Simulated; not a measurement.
## Electron–phonon scattering in TiC (Fm-3m)

The plan: relax TiC (Fm-3m), check its phonons, and, if the lattice is stable, compute its Eliashberg function and ρ(T).

Program: an electronic-structure code. Level of theory: DFT PBE, scalar-relativistic, plane waves, PAW; PAW set soft_1. Results are calculated unless marked as measured.

### Step 1. The starting structure

Symmetry: Fm-3m, No. 225, cubic system. The conventional cell has a = 4.319 Å, b = 4.319 Å, c = 4.319 Å, α = 90.00°, β = 90.00°, γ = 90.00°. Ti has 6 C at 2.16 Å nearest. Nearest to C lie 6 Ti at 2.16 Å. Farther neighbours are not listed.

### Step 2. Relaxing cell and atoms

The structure is brought to rest under this functional.

File input.yaml:

```yaml
crystal:
  lattice:
    - [0.0, 2.1593, 2.1593]
    - [2.1593, 0.0, 2.1593]
    - [2.1593, 2.1593, 0.0]
  atoms:
    - { symbol: Ti, position: [0.0, 0.0, 0.0] }
    - { symbol: C, position: [0.5, 0.5, 0.5] }
kpoints:
  mp_grid: { grid: [12, 12, 12] }
hamiltonian:
  xc: pbe
  pseudopotentials: { kind: paw, paw: { folder: soft_1 } }
scf:
  occupations: { method: gaussian, width: 0.1 }
output:
  forces: true
  stress: true
  eigenvalues: true
relax:
  adjacent_minimum: "off"
  f_tol: 0.005
  max_steps: 80
  cell: { stress_tol: 0.05 }
```

Launch:

```bash
$ dft run input.yaml --threads 16 --pin off --max-ram 92160MiB --backend cuda --events-out ev --progress --plain --runs-dir out --max-vram 78GiB
```

Numbers of over 12 decimals in the logs are rounded to 6 here.

The log of the run:

```text
Engine: dft, aarch64-unknown-linux-gnu
Pseudopotentials: kind: paw
Pseudopotential: Ti, paw, valence charge 12, recommended cutoff 420 eV (normal), soft_1/Ti.paw
Pseudopotential: C, paw, valence charge 4, recommended cutoff 420 eV (normal), soft_1/C.paw
Functional definition: PBE
  parameter kappa = 0.804
  parameter beta = 0.066725
  exchange = pbe_x(kappa = kappa, mu = beta*pi^2/3)
  correlation = pbe_c(beta = beta)
[...]
Crystal: 2 atoms, lattice volume = 20.136 Å³
Basis set: ecut = 420 eV, 411 PW (Γ), exchange–correlation on 48×48×48 points (8 copies of the dense FFT grid, shifted against one another)
Bands: 12, of which v1, the nominal top of the filled ones, is band 8 counted from 1 (7 counted from 0)
Symmetry: 48 space group operations
Space group: Fm-3m (ITA 225), of the structure as read, at distance tolerance 2.7e-5 Å
k-points: 72 of 1728
Non-local potential: Ti, projectors of the file, l = 0: 3, l = 1: 2, l = 2: 3, l = 3: 1
Non-local potential: C, projectors of the file, l = 0: 2, l = 1: 2, l = 2: 1
PAW form: soft (Blöchl's): semilocal exchange-correlation on the pseudo side does not see the compensation charge
PAW one-centre angular grid: Ti, 590 points (default); XC on 64 Gauss nodes
PAW one-centre angular grid: C, 110 points (default); XC on 64 Gauss nodes
Initial density: superposition of atomic densities (chi_scale 0.1, normalization cell, long waves kept (reshape's long-wave potential 0.00 eV rms))
Initial wavefunctions: pseudopotential atomic-orbital guess
[...]
Functional: x = pbe(κ = 0.804, μ = 0.219515), c = pbe(β = 0.066725)
SCF iter   1: F=—  HF=-2753.338403 eV  |F-HF|=—  |Δ(HF+E_count)|=         —  Δρ=1.44e-1  dr2=5.45e0  ethr=3.10e-3  ⟨swp⟩=5.0  Hψ=4302  notcnv=0
preconditioner: auto → none  [insulator: Δε(μ)=0.171 eV  Ē_g=9.103 eV  σ=0.100 eV  W_gap=0.55  n_scr=8 (ndim 8)  ℏωp=23.4 eV  f_vac=0.000  D(μ)=0.29/eV (n_scr^D=0)  ε∞_Penn≈7.6]
SCF iter   2: F=—  HF=-2752.411777 eV  |F-HF|=—  |Δ(HF+E_count)|=   9.27e-1  Δρ=5.41e-2  dr2=7.70e-1  ethr=3.10e-3  ⟨swp⟩=2.6  Hψ=1990  notcnv=0
[...]
SCF iter   7: F=-2752.273741 eV  HF=-2752.273741 eV  |F-HF|=8.06e-10  |Δ(HF+E_count)|=   5.83e-8  Δρ=3.88e-6  dr2=2.17e-9  ethr=6.25e-10  ⟨swp⟩=4.8  Hψ=4298  notcnv=0
SCF 1 converged in 7 iterations: F = -2752.273741 eV  dr2 = 2.17e-9
  greatest PAW one-centre occupation: 0.999 electrons in one spin orbital (limit 2), on the Ti atom at site 0 (counted from 0), in its partial waves of l = 0
relax step   1: F+E_penalty+E_count = -2752.27374065 eV  Δ(F+E_penalty+E_count) = +0.000e0 eV  max|allowed force component| = 2.757e-24 eV/Å  Δτ_max = 0.0000 Å  P = +2.481 GPa  Ω = 20.136 Å³  (7 SCF iters, dr2 threshold 1.00e-7 eV, accepted)
[...]
Crystal: 2 atoms, lattice volume = 20.306 Å³
[...]
iter 1 solved again at ethr=6.26e-6 eV; its pass at ethr=3.10e-3 eV (dr2=1.00e-3 eV) is discarded
SCF iter   1: F=—  HF=-2752.275084 eV  |F-HF|=—  |Δ(HF+E_count)|=         —  Δρ=1.93e-3  dr2=1.01e-3  ethr=6.26e-6  ⟨swp⟩=1.0  Hψ=5261  notcnv=0
preconditioner: auto → none  [insulator: Δε(μ)=0.114 eV  Ē_g=7.872 eV  σ=0.100 eV  W_gap=0.58  n_scr=8 (ndim 8)  ℏωp=23.3 eV  f_vac=0.000  D(μ)=0.30/eV (n_scr^D=0)  ε∞_Penn≈9.8]
SCF iter   2: F=—  HF=-2752.274962 eV  |F-HF|=—  |Δ(HF+E_count)|=   1.22e-4  Δρ=7.20e-4  dr2=1.45e-4  ethr=6.26e-6  ⟨swp⟩=1.6  Hψ=912  notcnv=0
[...]
SCF iter   6: F=-2752.274967 eV  HF=-2752.274967 eV  |F-HF|=5.00e-12  |Δ(HF+E_count)|=  1.26e-10  Δρ=2.01e-7  dr2=6.75e-12  ethr=1.27e-12  ⟨swp⟩=1.0  Hψ=2467  notcnv=0
SCF 2 converged in 6 iterations: F = -2752.274967 eV  dr2 = 6.75e-12
relax step   2: F+E_penalty+E_count = -2752.27496684 eV  Δ(F+E_penalty+E_count) = -1.226e-3 eV  max|allowed force component| = 1.508e-26 eV/Å  Δτ_max = 0.0000 Å  P = +0.316 GPa  Ω = 20.306 Å³  energy of the carried Pulay correction = -2.513e-4 eV  (6 SCF iters, dr2 threshold 2.00e-7 eV, accepted)
[...]
Crystal: 2 atoms, lattice volume = 20.331 Å³
[...]
iter 1 solved again at ethr=1.37e-7 eV; its pass at ethr=3.10e-3 eV (dr2=2.19e-5 eV) is discarded
[...]
SCF iter   6: F=-2752.274955 eV  HF=-2752.274955 eV  |F-HF|=4.55e-13  |Δ(HF+E_count)|=  1.36e-12  Δρ=3.38e-8  dr2=1.98e-13  ethr=1.00e-12  ⟨swp⟩=1.0  Hψ=2016  notcnv=0
SCF 3 converged in 6 iterations: F = -2752.274955 eV  dr2 = 1.98e-13
relax step   3: F+E_penalty+E_count = -2752.27495505 eV  Δ(F+E_penalty+E_count) = +1.180e-5 eV  max|allowed force component| = 5.506e-26 eV/Å  Δτ_max = 0.0000 Å  P = +0.004 GPa  Ω = 20.331 Å³  energy of the carried Pulay correction = -2.881e-4 eV  (6 SCF iters, dr2 threshold 2.00e-7 eV, accepted)
[...]
iter 1 solved again at ethr=6.60e-10 eV; its pass at ethr=3.10e-3 eV (dr2=1.06e-7 eV) is discarded
SCF iter   1: F=—  HF=-2752.275270 eV  |F-HF|=—  |Δ(HF+E_count)|=         —  Δρ=3.22e-5  dr2=3.12e-8  ethr=6.60e-10  ⟨swp⟩=3.1  Hψ=6811  notcnv=0
[...]
SCF iter   2: F=—  HF=-2752.275271 eV  |F-HF|=—  |Δ(HF+E_count)|=   1.22e-6  Δρ=1.61e-5  dr2=6.58e-9  ethr=1.95e-10  ⟨swp⟩=2.3  Hψ=1279  notcnv=0
SCF iter   3: F=—  HF=-2752.275271 eV  |F-HF|=—  |Δ(HF+E_count)|=   2.58e-8  Δρ=1.11e-6  dr2=4.65e-11  ethr=4.11e-11  ⟨swp⟩=2.4  Hψ=1401  notcnv=0
iter 4 did not close the SCF: its close was put off for the readings that it lacked (scf_convergence_deferred on its scf_iter line)
[...]
iter 7 did not close the SCF: its close was put off for the readings that it lacked (scf_convergence_deferred on its scf_iter line)
SCF iter   7: F=-2752.275271 eV  HF=-2752.275271 eV  |F-HF|=0.00e0  |Δ(HF+E_count)|=    0.00e0  Δρ=6.36e-10  dr2=7.89e-17  ethr=1.00e-12  ⟨swp⟩=1.0  Hψ=864  notcnv=0
SCF iter   8: F=-2752.275271 eV  HF=-2752.275271 eV  |F-HF|=4.55e-13  |Δ(HF+E_count)|=  4.55e-13  Δρ=1.76e-10  dr2=6.47e-18  ethr=1.00e-12  ⟨swp⟩=1.5  Hψ=2055  notcnv=0
SCF 4 converged in 8 iterations: F = -2752.275271 eV  dr2 = 6.47e-18
relax step   4: F+E_penalty+E_count = -2752.27527149 eV  Δ(F+E_penalty+E_count) = -3.164e-4 eV  max|allowed force component| = 2.630e-30 eV/Å  Δτ_max = 0.0000 Å  P = +0.017 GPa  Ω = 20.331 Å³  stress off target by 1.73e-2 GPa  SCF on the basis re-selected at this cell (its energy is not comparable with the rows above)  (8 SCF iters)
basis re-selected at this cell: Δ(F+E_penalty+E_count) = -3.164e-4 eV, ΔP = +0.013 GPa vs the last step (what re-selecting the basis moved, of the pressure what is left beyond the Pulay correction that the steps carried, after the strain that the cell walked since its last selection, with what the two solves' SCF thresholds leave and, on support functions, any second-order correction that the steps lacked; it is no m [...]
SCF converged after 8 iterations
Free energy (F): -2752.275271 eV
Harris-Foulkes:  -2752.275271 eV  (|F-HF|=4.55e-13)
Internal energy: -2752.273765 eV  (E = F + TS)
E sigma→0 (E₀):  -2752.274518 eV
Entropy (-TS):   -0.001506 eV (-0.753 meV/atom)
Fermi energy:    14.660903 eV
--- Per-component energies (eV) ---
  E_band       = -112.220708
  E_kinetic    = 366.306222
  E_local      = -829.662299  (includes V_loc(G=0)·N_el)
  E_nonlocal   = 82.861642
  E_hartree    = 326.556122
  E_xc         = -164.622148
  E_vxc        = -205.449987  (∫ρ·V_xc dr)
  E_paw        = -1140.795823  (= ΣΔE_a)
  E_vpaw       = -179.388474  (= ΣTr[D̂ρ^β])
  E_aug_tail   = -0.000057  (compensation charges beyond the density's cutoff)
  E_ewald      = -1392.917424
  E_smearing   = -0.001506  (= −TS)
  E_closure    = -0.000000  (closes the sum)
  Σ components = -2752.275271   (vs F -2752.275271, Δ=0.00e0)
--- Forces (eV/Å), atoms counted from 1 ---
  atom   1  Ti    -0.00000000    -0.00000000     0.00000000
  atom   2  C     -0.00000000    -0.00000000    -0.00000000
  max |Σ_I F_I| component: 1.68e-29 eV/Å
--- Stress (GPa, compression-positive) ---
        0.017320       0.000000      -0.000000
        0.000000       0.017320      -0.000000
       -0.000000      -0.000000       0.017320
  P = ⅓ Tr σ = 0.0173 GPa (0.173 kbar)
--- Band table (eV; the first three rows and the last of 72) ---
  k-point 0: bands = [... 4 lower, 2.2223, 15.3112, 15.3112, 15.3112, 16.2947, 16.2947, 16.2947, 16.3359]
  k-point 1: bands = [... 4 lower, 2.3788, 14.5999, 14.8675, 14.8675, 15.6287, 15.6287, 16.6503, 17.6729]
  k-point 2: bands = [... 4 lower, 2.8310, 13.3105, 13.8142, 13.8142, 15.9044, 15.9044, 17.0596, 19.0943]
  k-point 71: bands = [... 4 lower, 5.0921, 11.4711, 11.4711, 11.9097, 17.4083, 17.4083, 18.1412, 19.7264]
--- Relaxed structure (3 steps of the walk, 3 accepted, 1 SCFs on fresh bases) ---
  F+E_penalty+E_count = -2752.27527149 eV   max|allowed force component| = 2.630e-30 eV/Å   (the final SCF, on the basis selected at the relaxed cell)
  cell:  # Å, volume = 20.3311 Å³
    - [0, 2.166258, 2.166258]
    - [2.166258, 0, 2.166258]
    - [2.166258, 2.166258, 0]
  atoms:
    - { symbol: Ti, position: [0, 0, 0] }
    - { symbol: C, position: [0.5, 0.5, 0.5] }
```

The job ended after 2.4 s (1 × NVIDIA GB200 with 16 threads of Arm Neoverse V2, shared host; peak memory 1 GiB; 6.5 s of CPU time).

Relaxation path:

```
step  energy less that of the first step (eV)  largest force component (eV/Å)  pressure (GPa)  volume (Å³)
   1                                   0.0000                          0.0000            2.48        20.14
   2                                  -0.0012                          0.0000            0.32        20.31
   3                                  -0.0012                          0.0000            0.00        20.33
  4*                                  -0.0015                          0.0000            0.02        20.33
```

Relaxation steps marked * repeat the geometry before them on a plane-wave basis chosen anew for their cell, so energy and pressure can jump there.

The run keeps the 48 symmetry operations that it works with, so distortions that break them were not tested.

```
conventional cell, symmetrised  before  after  change
                         a (Å)   4.319  4.333  +0.3 %
                         b (Å)   4.319  4.333  +0.3 %
                         c (Å)   4.319  4.333  +0.3 %
              volume (Å³/atom)   10.07  10.17  +1.0 %
```

Final coordinates:

```cif
data_structure
_symmetry_space_group_name_H-M 'P 1'
_symmetry_Int_Tables_number 1
_cell_length_a 3.0636
_cell_length_b 3.0636
_cell_length_c 3.0636
_cell_angle_alpha 60.000
_cell_angle_beta 60.000
_cell_angle_gamma 60.000
_cell_volume 20.33
loop_
_atom_site_label
_atom_site_type_symbol
_atom_site_fract_x
_atom_site_fract_y
_atom_site_fract_z
_atom_site_occupancy
Ti1 Ti 0.00000 0.00000 0.00000 1
C2 C 0.50000 0.50000 0.50000 1
```

Numbers from this step:

```yaml
pressure: 0.01732 GPa
volume_per_atom: 10.17 Å³/atom
metallic_on_mesh: yes
gap_on_the_k_mesh: 0 eV
```

The largest force is now zero by symmetry and the largest stress component 0.017 GPa, small enough for phonons.

(Part 1 of 3 ends here.)

[Logs are printed without paths, hosts, clocks, repeated set-up lines and the standing remarks that a program may print on its own settings, such as how far it seeks lower states.]

[Hosts, paths, dates, database ids (printed as entryN), source tags and the programs' standing remarks are cut or masked in the printed files.]
